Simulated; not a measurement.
# 1T-BiSI bilayer (like faces together) in a perpendicular field, part 2 of 3

Aim: how the 1T-BiSI bilayer (like faces together) screens a field along its normal, and what the field does to its bands. A positive field points along +c.

Plane-wave DFT, PBEsol-D3(BJ), built-in PAW (the session's first sound run).

So far. Step 2 (Relaxation): The lattice constant a goes from 4.237 to 4.081 Å.

### 3. Single point, field 0

A sawtooth potential applies the field, turning back in the middle of the vacuum. With the dipole correction the typed value is the field outside the slab. The induced dipole is small, so the SCF threshold is tight.

The cell differs from the one that the last finished run ended in (c 48.843 → 27.412 Å).

input.yaml reads:

```yaml
crystal:
  lattice:
    - [4.0811839495, 0.0, 0.0]
    - [-2.0405919748, 3.5344089778, 0.0]
    - [0.0, 0.0, 27.4115259709]
  atoms:
    - { symbol: I, position: [0.6666666667, 0.3333333333, 0.3283290397] }
    - { symbol: Bi, position: [0.0, 0.0, 0.4072310531] }
    - { symbol: S, position: [0.3333333333, 0.6666666667, 0.4565801642] }
    - { symbol: I, position: [0.0, 0.0, 0.6716709603] }
    - { symbol: Bi, position: [0.3333333333, 0.6666666667, 0.592944939] }
    - { symbol: S, position: [0.6666666667, 0.3333333333, 0.5439907686] }
kpoints:
  mp_grid: { grid: [12, 12, 1] }
  band_path:
    path: [[0, 0, 0], [0.5, 0, 0], [0.33333333, 0.33333333, 0], [0, 0, 0]]
    npoints: 16
hamiltonian:
  xc: pbesol
  dispersion: d3bj
scf:
  occupations: { method: fermi_dirac, width: 0.02585 }
  convergence: { dr2_threshold: 1.0e-10 }
efield:
  axis: 3
  dipole_correction: true
  ramp_position: 0.97
  ramp_width: 0.06
  amplitude: 0
output:
  dos: { projected: true, e_range: [-6, 5] }
  bader: true
  write_potential: true
  write_density: true
  volumetric_format: npy
  elf: true
```

The run is started by

```console
$ dft run input.yaml --threads 4 --pin off --max-ram 6144MiB --backend cpu --events-out ev --progress --plain --runs-dir out
```

Numbers of over 12 decimals in the logs are rounded to 6 here.

The program printed:

```text
[...]
Crystal: 6 atoms, lattice volume = 395.400 Å³
Basis set: ecut = 420 eV, 7687 PW (Γ)
Bands: 46, of which v1, the nominal top of the filled ones, is band 38 counted from 1 (37 counted from 0)
Symmetry: 6 space group operations
[...]
k-points: 19 of 144 (time reversal used)
[...]
SCF iter   1: F=—  HF=-41122.424542 eV  |F-HF|=—  |Δ(HF+E_count)|=         —  Δρ=2.90e-3  dr2=6.69e-2  ethr=1.77e-3  p=0.001 e·Å  D=6.00e-4 V/Å  ΔV_dip=-0.02 eV  dr2_dipole=5.35e-4  V_vac-E_F(+/−)=4.86/4.87 eV  ⟨swp⟩=13.4  Hψ=4810  notcnv=0  defer=3
efield: sawtooth ramp at fractional position 0.9700 (set: `efield.ramp_position`, or a place that a band, a saddle search or an elastic batch's reference lends), width 0.0600; the density the first Hamiltonian is built on has a dipole p = 0.001 e·Å; the dipole correction subtracts the counter field D = 6.00e-4 V/Å, which shifts the + side's vacuum level by -0.02 eV against the − side's; the planar-averaged density in the ramp window peaks in size at 2.6e-6 e/Å³
[...]
SCF iter   2: F=—  HF=-41122.420976 eV  |F-HF|=—  |Δ(HF+E_count)|=   3.57e-3  Δρ=1.30e-3  dr2=6.77e-2  ethr=8.81e-5  p=-0.009 e·Å  D=-3.91e-3 V/Å  ΔV_dip=0.11 eV  dr2_dipole=5.18e-4  V_vac-E_F(+/−)=5.01/4.90 eV  ⟨swp⟩=3.0  Hψ=1489  notcnv=0  defer=38
[...]
SCF iter  12: F=-41122.415506 eV  HF=-41122.415506 eV  |F-HF|=1.02e-10  |Δ(HF+E_count)|=  3.35e-10  Δρ=8.68e-8  dr2=5.14e-11  ethr=1.00e-12  p=-0.006 e·Å  D=-2.89e-3 V/Å  ΔV_dip=0.08 eV  dr2_dipole=1.06e-13  V_vac-E_F(+/−)=4.82/4.75 eV  ⟨swp⟩=11.6  Hψ=2887  notcnv=0
SCF 1 converged in 12 iterations: F = -41122.415506 eV  dr2 = 5.14e-11
[...]
NSCF: frozen V_eff on 49 k-points
efield: sawtooth ramp at fractional position 0.9700 (kept from the solve that this one continues, or follows in the run), width 0.0600; the density the first Hamiltonian is built on has a dipole p = -0.006 e·Å; the dipole correction subtracts the counter field D = -2.89e-3 V/Å, which shifts the + side's vacuum level by +0.08 eV against the − side's; the planar-averaged density in the ramp window peaks in size at 1.1e-6 e/Å³
WARN: The output density's exchange-correlation potential varies sharply where the density is thin. Do not read a vacuum level from v_tot or v_xc, or from such a field of the output density. On a cell that repeats whose density bears no net charge and no dipole along the vacuum's axis use v_es (v_loc + v_h of the components); under efield.dipole_correction with no amplitude use v_es + v_field, which holds any externa [...]
SCF converged after 12 iterations
Free energy (F): -41122.415506 eV
[...]
Internal energy: -41122.415506 eV  (E = F + TS)
E sigma→0 (E₀):  -41122.415506 eV
Fermi energy:    1.223339 eV
Dipole field:    D = -0.002890 V/Å  (p = -0.006314 e·Å, saw-weighted, corrected)
Work function:   Φ+ = 4.8245 eV   Φ− = 4.7453 eV
Levels:          The Fermi level and band energies are counted from a zero that moves with the ramp; work functions are not
[...]
--- Band table (eV; the first three rows and the last of 19) ---
  k-point 0: bands = [... 34 lower, -0.3216, -0.2433, -0.2433, 0.5946, 1.8514, 2.1166, 2.7575, 2.7575, ... 4 higher]
  k-point 1: bands = [... 34 lower, -0.4507, -0.3526, -0.2665, 0.4542, 2.1091, 2.2771, 2.8675, 2.8686, ... 4 higher]
  k-point 2: bands = [... 34 lower, -0.4482, -0.3355, -0.1273, 0.1381, 2.1858, 2.4822, 3.1380, 3.2513, ... 4 higher]
  k-point 18: bands = [... 34 lower, -1.3234, -0.9605, -0.4218, -0.1608, 3.2895, 3.5364, 3.6251, 4.1085, ... 4 higher]
--- Bader charges: 6 sites ---
  site symbol  charge [e]  shift [e]
     0      I     -0.3990     0.0000
     1     Bi      1.1482     0.0002
     2      S     -0.7502     0.0002
     3      I     -0.3992     0.0000
     4     Bi      1.1580     0.0002
     5      S     -0.7577     0.0002
  estimated error of the sums over rays = 2.6e-4 e
```

Run time: 17 s. Hardware: 4 threads of Intel Xeon 6975P-C (Granite Rapids), shared host; peak memory 1.1 GiB.

This step gave:

```
gap on the k-mesh                  : 1.257 eV
dipole along the normal            : -0.006314 e·Å
gap along the path                 : 1.257 eV
smallest direct gap along the path : 1.257 eV
step between the vacuum levels     : 0.07921 eV
ionisation energy, upper face      : 5.453 eV
electron affinity, upper face      : 4.196 eV
ionisation energy, lower face      : 5.374 eV
gap, the smaller of path and mesh  : 1.257 eV
```

Running mean over a fixed 2.7 Å (it still follows the layers) of the planar mean; the ramp of the sawtooth is left out. Table of electron's electrostatic potential energy less the Fermi level by z:

```csv
z (Å),electron's electrostatic potential energy less the Fermi level (eV)
4,4.75
5,4.74
6,4.70
7,3.83
8,1.47
9,-0.812
10,-4.75
11,-7.01
12,-6.86
13,-1.51
14,-0.729
15,-4.58
16,-7.38
17,-6.05
18,-2.11
19,0.490
20,2.94
21,4.66
22,4.82
23,4.82
24,4.82
```

The density of states has structure finer than the step of the table below, so its rows give means over 0.25 eV, whole bins alone (the curve runs from -6 to 2.6 eV). Peaks (eV: height): -5.280: 11.4, -3.710: 10.3, -2.720: 14.1, -2.200: 8.58, -1.590: 13.1, -1.340: 12.8, 2.350: 24.9.

Density of states against energy, zero at the Fermi level of the run, which the smearing sets inside the gap; means over each step:

energy (eV), density of states (states/eV a cell) and a bar:
```
    -5.75        0.0 
    -5.50        2.1 #######
    -5.25        5.6 ##################
    -5.00        2.7 #########
    -4.75        3.7 ############
    -4.50        4.9 ################
    -4.25        4.1 ##############
    -4.00        5.3 #################
    -3.75        6.9 ######################
    -3.50        4.5 ###############
    -3.25        3.3 ###########
    -3.00        4.5 ###############
    -2.75        9.2 ##############################
    -2.50        5.9 ###################
    -2.25        6.1 ####################
    -2.00        5.9 ###################
    -1.75        6.8 ######################
    -1.50        7.6 #########################
    -1.25        4.5 ###############
    -1.00        1.1 ###
    -0.75        0.3 #
    -0.50        0.0 
    -0.25        0.0 
     0.00        0.0 
     0.25        0.0 
     0.50        0.0 
     0.75        0.2 #
     1.00        1.9 ######
     1.25        3.5 ###########
     1.50        4.7 ###############
     1.75        4.8 ################
     2.00        4.8 ################
     2.25        8.1 ###########################
```

Projected DOS per atom over height of the atomic layer and energy from the Fermi level. Layers: I Bi S S Bi I from below.

Values in states/eV, 22 rows by 6 columns, each cell a mean:
```
0.47 2.15 1.00 1.04 2.33 0.50
0.34 1.54 0.61 0.47 1.34 0.28
0.29 1.36 0.47 0.46 1.61 0.41
0.36 1.22 0.32 0.21 0.85 0.24
0.11 0.39 0.06 0.03 0.19 0.05
0.00 0.00 0.00 0.00 0.00 0.00
0.00 0.00 0.00 0.00 0.00 0.00
0.00 0.00 0.00 0.00 0.00 0.00
0.01 0.01 0.08 0.10 0.02 0.02
0.24 0.11 0.43 0.79 0.18 0.39
1.60 0.42 1.66 1.64 0.37 1.86
1.92 0.16 0.89 0.93 0.20 1.87
1.86 0.21 0.93 1.02 0.17 1.88
2.52 0.30 1.45 1.25 0.32 2.42
0.92 0.26 0.77 0.79 0.29 0.93
0.81 0.48 0.81 0.85 0.51 0.77
1.24 0.85 1.17 1.18 0.87 1.16
0.61 0.72 0.87 0.80 0.68 0.58
0.65 0.75 0.75 0.71 0.71 0.53
0.35 0.58 0.70 0.67 0.66 0.42
0.48 0.83 0.84 0.66 0.67 0.38
0.00 0.00 0.00 0.00 0.00 0.00
```
Columns: height of the atomic layer (Å) from 9 to 18.4 (not evenly spaced); rows upwards: energy from the Fermi level (eV) from -5.96 to 2.59.

Electronic bands along the path, in eV, zero at the Fermi level of the run, which the smearing sets inside the gap:

```csv
point,band 35,band 36,band 37,band 38,band 39,band 40,band 41,band 42
Γ,-1.54,-1.47,-1.47,-0.63,0.63,0.89,1.53,1.53
halfway,-1.81,-1.66,-1.64,-1.24,1.03,1.43,2.19,2.44
M,-2.07,-1.99,-1.87,-1.65,1.14,1.40,2.40,2.69
halfway,-2.55,-2.26,-1.58,-1.48,1.77,1.94,2.36,2.55
K,-2.55,-2.18,-1.65,-1.38,2.07,2.31,2.40,2.89
halfway,-2.28,-1.77,-1.42,-1.10,1.41,1.81,2.03,2.30
Γ,-1.54,-1.47,-1.47,-0.63,0.63,0.89,1.53,1.53
```

Valence density in the ca plane at fractional y = 0.000, with atoms of Bi and I within 0.2 Å of it. It is the smooth field of the valence electrons, not physical close to the nuclei.

Ten steps, logarithmic in the rise over the least value, from '0' (0 e/Å³) to '9' (17 e/Å³), each cell a mean:
```
00000000000000001247776310000000000012479963
00000000000000001135664210000000000012346542
00000000000001111122332110000001111111233321
00000000000011111111111111000111111111111110
00000000000012221110011111100112222211000000
00000000000012222100011121101122222211000000
00000000000011221111111111100112222111111100
00000000000001111112222111000011111111122211
00000000000000011124543210000000000011234432
00000000000000001246775210000000000012368753
00000000000000001257886310000000000012489973
```
Columns run along c (16.0 Å, from fractional 0.14 to 0.72 of the cell), rows up along a (4.1 Å). Atoms in or near the plane, at fractional coordinates: Bi at (0.41, 0.00), I at (0.67, 0.00).

Electrostatic potential energy in the ca plane at fractional y = 0.000, with atoms of Bi and I within 0.2 Å of it. With pseudopotentials it is smooth inside the atoms' cores, unlike the true potential.

Values in eV, 6 rows by 16 columns, each cell a mean:
```
  2 -28 -34  -2   5   5   4   3 -10  -7  -4   6   6   6   6   6
  2  -6  -9   2   5   4   2   1  -1  -6   3   6   6   6   6   6
  0   3   2   2   5   3  -2  -3   3   5   6   6   6   6   6   6
  1   2   1   2   5   3  -1  -2   3   4   5   6   6   6   6   6
  3 -12 -17   1   5   5   3   2  -4 -12   2   6   6   6   6   6
  1 -31 -37  -3   5   5   4   3 -10  -2  -5   6   6   6   6   6
```
Columns run along c (16.0 Å, from fractional 0.34 to 0.92 of the cell; values clipped at the 3rd and 97th percentile), rows up along a (4.1 Å). Atoms in or near the plane, at fractional coordinates: Bi at (0.41, 0.00), I at (0.67, 0.00).

ELF in the ca plane at fractional y = 0.000, with atoms of Bi and I within 0.2 Å of it. It is the smooth field of the valence electrons, not physical close to the nuclei.

Ten even steps from '0' (0.00) to '9' (0.76), each cell a mean:
```
00000000000000000000135521254200000000014886
00000000000000001122224554543210000111012688
00000000000000023566533455433320013332222479
00000000000000247899863223346651025654333236
00000000000001368999985212468862137875343212
00000000000001368999985211478872148875444311
00000000000001258999974212357762136764333224
00000000000000135788743344344531024543222358
00000000000000012344323555543210001221112588
00000000000000000011125532453100000000013787
00000000000000000000135413254200000000014875
```
Columns run along c (16.0 Å, from fractional 0.08 to 0.66 of the cell), rows up along a (4.1 Å). Atoms in or near the plane, at fractional coordinates: Bi at (0.41, 0.00).

The gap is 1.26 eV, with the valence edge 5.45 eV and the conduction edge 4.20 eV under the upper vacuum level. Spin-orbit coupling, left out in this run, matters for the bands of elements this heavy.

### 4. Single point, field 0.03 V/Å

input.yaml: that of step 3 with these lines changed.

```diff
@@ -28,6 +28,4 @@
   ramp_width: 0.06
-  amplitude: 0
+  amplitude: 0.03
 output:
-  dos: { projected: true, e_range: [-6, 5] }
-  bader: true
   write_potential: true
@@ -35,2 +33 @@
   volumetric_format: npy
-  elf: true
```

The program printed:

```text
[...]
Crystal: 6 atoms, lattice volume = 395.400 Å³
Basis set: ecut = 420 eV, 7687 PW (Γ)
Bands: 46, of which v1, the nominal top of the filled ones, is band 38 counted from 1 (37 counted from 0)
Symmetry: 6 space group operations
[...]
k-points: 19 of 144 (time reversal used)
[...]
k-point 0: bands = [... 34 lower, -0.3333, -0.2316, -0.2316, 0.5956, 1.8458, 2.1217, 2.7532, 2.7532, ... 4 higher]
  k-point 1: bands = [... 34 lower, -0.4501, -0.3635, -0.2556, 0.4552, 2.1017, 2.2840, 2.8634, 2.8635, ... 4 higher]
  k-point 2: bands = [... 34 lower, -0.4570, -0.3267, -0.1307, 0.1413, 2.1820, 2.4858, 3.1339, 3.2471, ... 4 higher]
  k-point 18: bands = [... 34 lower, -1.3132, -0.9621, -0.4298, -0.1532, 3.2900, 3.5268, 3.6311, 4.1076, ... 4 higher]
[key lines of the parts left out:]
SCF converged after 16 iterations
Free energy (F): -41122.415710 eV
Fermi energy:    1.221046 eV
Dipole field:    D = 0.009146 V/Å  (p = 0.019985 e·Å, saw-weighted, corrected)
```

Wall time 11 s (4 threads); peak memory 1 GiB; 40 s of CPU time.

The dipole is 0.0200 e·Å, 0.0263 e·Å from its value without field, and the gap 1.250 eV.

### 5. Atoms held, field -0.03 V/Å

input.yaml: that of step 4 with these lines changed.

```diff
@@ -28,3 +28,3 @@
   ramp_width: 0.06
-  amplitude: 0.03
+  amplitude: -0.03
 output:
```

The program printed:

```text
[...]
Crystal: 6 atoms, lattice volume = 395.400 Å³
Basis set: ecut = 420 eV, 7687 PW (Γ)
Bands: 46, of which v1, the nominal top of the filled ones, is band 38 counted from 1 (37 counted from 0)
Symmetry: 6 space group operations
[...]
k-points: 19 of 144 (time reversal used)
[...]
k-point 0: bands = [... 34 lower, -0.3105, -0.2546, -0.2546, 0.5936, 1.8562, 2.1122, 2.7611, 2.7611, ... 4 higher]
  k-point 1: bands = [... 34 lower, -0.4506, -0.3427, -0.2765, 0.4531, 2.1159, 2.2708, 2.8710, 2.8724, ... 4 higher]
  k-point 2: bands = [... 34 lower, -0.4407, -0.3430, -0.1242, 0.1350, 2.1891, 2.4790, 3.1415, 3.2543, ... 4 higher]
  k-point 18: bands = [... 34 lower, -1.3337, -0.9585, -0.4137, -0.1685, 3.2886, 3.5460, 3.6188, 4.1096, ... 4 higher]
[key lines of the parts left out:]
SCF converged after 16 iterations
Free energy (F): -41122.416089 eV
Fermi energy:    1.225254 eV
Dipole field:    D = -0.014924 V/Å  (p = -0.032612 e·Å, saw-weighted, corrected)
```

Elapsed: 10 s, on 4 threads; peak memory 1 GiB; 40 s of CPU time.

The dipole is -0.0326 e·Å, -0.0263 e·Å from its value without field, and the gap 1.263 eV.

### 6. Single point, field 0.15 V/Å

input.yaml: that of step 5 with these lines changed.

```diff
@@ -28,3 +28,3 @@
   ramp_width: 0.06
-  amplitude: -0.03
+  amplitude: 0.15
 output:
```

The program printed:

```text
[...]
Crystal: 6 atoms, lattice volume = 395.400 Å³
Basis set: ecut = 420 eV, 7687 PW (Γ)
Bands: 46, of which v1, the nominal top of the filled ones, is band 38 counted from 1 (37 counted from 0)
Symmetry: 6 space group operations
[...]
k-points: 19 of 144 (time reversal used)
[...]
k-point 0: bands = [... 34 lower, -0.3822, -0.1840, -0.1840, 0.5993, 1.8175, 2.1462, 2.7301, 2.7301, ... 4 higher]
  k-point 1: bands = [... 34 lower, -0.4405, -0.4107, -0.2097, 0.4594, 2.0677, 2.3138, 2.8350, 2.8411, ... 4 higher]
  k-point 2: bands = [... 34 lower, -0.4992, -0.2858, -0.1462, 0.1564, 2.1622, 2.5025, 3.1124, 3.2211, ... 4 higher]
  k-point 18: bands = [... 34 lower, -1.2742, -0.9661, -0.4617, -0.1229, 3.2891, 3.4876, 3.6518, 4.0854, ... 4 higher]
[key lines of the parts left out:]
SCF converged after 14 iterations
Free energy (F): -41122.424416 eV
Fermi energy:    1.208699 eV
Dipole field:    D = 0.057266 V/Å  (p = 0.125133 e·Å, saw-weighted, corrected)
```

The job ended after 9.9 s (4 threads; peak memory 1 GiB).

The dipole is 0.125 e·Å, 0.131 e·Å from its value without field, and the gap 1.218 eV.

### 7. Atoms held, field 0.25 V/Å

input.yaml: that of step 6 with these lines changed.

```diff
@@ -28,3 +28,3 @@
   ramp_width: 0.06
-  amplitude: 0.15
+  amplitude: 0.25
 output:
```

The program printed:

```text
[...]
Crystal: 6 atoms, lattice volume = 395.400 Å³
Basis set: ecut = 420 eV, 7687 PW (Γ)
Bands: 46, of which v1, the nominal top of the filled ones, is band 38 counted from 1 (37 counted from 0)
Symmetry: 6 space group operations
[...]
k-points: 19 of 144 (time reversal used)
[...]
k-point 0: bands = [... 34 lower, -0.4241, -0.1448, -0.1448, 0.6019, 1.7885, 2.1703, 2.7061, 2.7061, ... 4 higher]
  k-point 1: bands = [... 34 lower, -0.4518, -0.4243, -0.1712, 0.4629, 2.0360, 2.3397, 2.8066, 2.8177, ... 4 higher]
  k-point 2: bands = [... 34 lower, -0.5381, -0.2496, -0.1610, 0.1708, 2.1412, 2.5187, 3.0897, 3.1927, ... 4 higher]
  k-point 18: bands = [... 34 lower, -1.2440, -0.9660, -0.4873, -0.0978, 3.2845, 3.4540, 3.6644, 4.0687, ... 4 higher]
[key lines of the parts left out:]
SCF converged after 16 iterations
Free energy (F): -41122.441312 eV
Fermi energy:    1.195503 eV
Dipole field:    D = 0.097387 V/Å  (p = 0.212802 e·Å, saw-weighted, corrected)
```

Wall time 10 s (4 threads); peak memory 1 GiB; 39 s of CPU time.

The dipole is 0.213 e·Å, 0.219 e·Å from its value without field, and the gap 1.187 eV.

### 8. Single point, field -0.25 V/Å

input.yaml: that of step 7 with these lines changed.

```diff
@@ -28,4 +28,6 @@
   ramp_width: 0.06
-  amplitude: 0.25
+  amplitude: -0.25
 output:
+  dos: { projected: true, e_range: [-6, 5] }
+  bader: true
   write_potential: true
@@ -33 +35,2 @@
   volumetric_format: npy
+  elf: true
```

The program printed:

```text
[...]
Crystal: 6 atoms, lattice volume = 395.400 Å³
Basis set: ecut = 420 eV, 7687 PW (Γ)
Bands: 46, of which v1, the nominal top of the filled ones, is band 38 counted from 1 (37 counted from 0)
Symmetry: 6 space group operations
[...]
k-points: 19 of 144 (time reversal used)
[...]
k-point 18: bands = [... 34 lower, -1.4136, -0.9360, -0.3537, -0.2241, 3.2732, 3.5652, 3.6137, 4.0376, ... 4 higher]
--- Bader charges: 6 sites ---
  site symbol  charge [e]  shift [e]
     0      I     -0.3835     0.0000
     1     Bi      1.1500     0.0002
     2      S     -0.7575     0.0002
     3      I     -0.4147     0.0000
     4     Bi      1.1560     0.0002
     5      S     -0.7504     0.0002
  estimated error of the sums over rays = 2.7e-4 e
[key lines of the parts left out:]
SCF converged after 15 iterations
Free energy (F): -41122.444470 eV
Fermi energy:    1.224631 eV
Dipole field:    D = -0.103161 V/Å  (p = -0.225420 e·Å, saw-weighted, corrected)
```

Wall time 17 s (4 threads); peak memory 1.1 GiB.

The dipole is -0.225 e·Å, -0.219 e·Å from its value without field, and the gap 1.279 eV.

(Continued in part 3 of 3.)

[Logs are printed without paths, hosts, clocks, repeated set-up lines and the standing remarks that a program may print on its own settings, such as how far it seeks lower states.]

[Hosts, paths, dates, database ids (printed as entryN), source tags and the programs' standing remarks are cut or masked in the printed files.]

[Maps of the electrostatic potential energy from the program leave out the sawtooth potential of an applied field or a dipole correction, so their vacuum need not be flat; planar profiles and work functions include it.]

[The density of states shown here was stored with 400 of the rows of the run's finer table, so its peaks can read low, often by over a quarter, or be missed, and its means over a window can be off by a tenth or more.]
